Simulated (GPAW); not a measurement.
Two runs on BTe (GaSe-type monolayer).

The cell holds 4 atoms: 2 B and 2 Te. Cell: a = 3.554 Å, b = 3.554 Å, c = 14.500 Å, α = 90.0°, β = 90.0°, γ = 120.0°. Vacuum lies along c.

```xyz
4
Lattice="3.5537 0.0000 0.0000 -1.7769 3.0776 0.0000 0.0000 0.0000 14.5000" Properties=species:S:1:pos:R:3
B     0.0000    2.0517    8.1057
B     0.0000    2.0517    6.3943
Te    1.7769    1.0259    9.1633
Te    1.7769    1.0259    5.3367
```

The structure was relaxed with PBE. The runs that relaxed it are not among those shown. Spin-orbit coupling is left out unless a run names it.

The first (GPAW, one-shot HSE06 on PBE, PAW, 9×9×1 mesh, static) moved the gap on the mesh from 1.52 eV to 2.06 eV.

Question: What gap does the second give (GPAW, G0W0 on PBE, extrapolated in the cutoff, PAW, 9×9×1 mesh, screening to 80 eV, full frequency, Hilbert transform)?

2.64 eV, that is +0.58 eV from the first. The hybrid holds a fixed share of exchange, while G0W0 computes the screening of this system.

These stock PAW sets were not made for GW; the filled d or f shell of Te lies in the frozen core, which bears on start and correction.

In the G0W0, extrapolated in the cutoff run levels were corrected at 2 k points alone, so a gap called «on the mesh» is the least over those, and an edge elsewhere would be missed.

Measured cost of this study's runs, whether or not they are used above (GPAW, BTe, 4 atoms, cutoff 600 eV), all on 4 MPI ranks of Arm Neoverse V1, shared host:

| run | level | k-mesh | bands | screening cutoff | frequencies | wall time |
| --- | --- | --- | --- | --- | --- | --- |
| SCF | PBE | 12×12×1 | – | – | – | 13 s |
| states at fixed density | PBE | 9×9×1 | 267 | – | – | 4.2 min |
| hybrid levels | HSE06 on PBE | 9×9×1 | – | – | – | 5.4 s |
| G0W0 | PBE | 9×9×1 | – | 80 eV | full frequency | 11 min |

Each time is that of one step. Some steps read the files of earlier runs, which need not all be listed here.

[Paths, hosts, dates, memory and timing lines, banners, echoed tables and standing remarks are left out of the program output.]

[Logs are printed without paths, hosts, clocks, repeated set-up lines and the standing remarks that a program may print on its own settings, such as how far it seeks lower states.]

[Runs of the session that timed out or met a known fault of the program may be left out.]

[Hosts, paths, dates, database ids (printed as entryN), source tags and the programs' standing remarks are cut or masked in the printed files.]
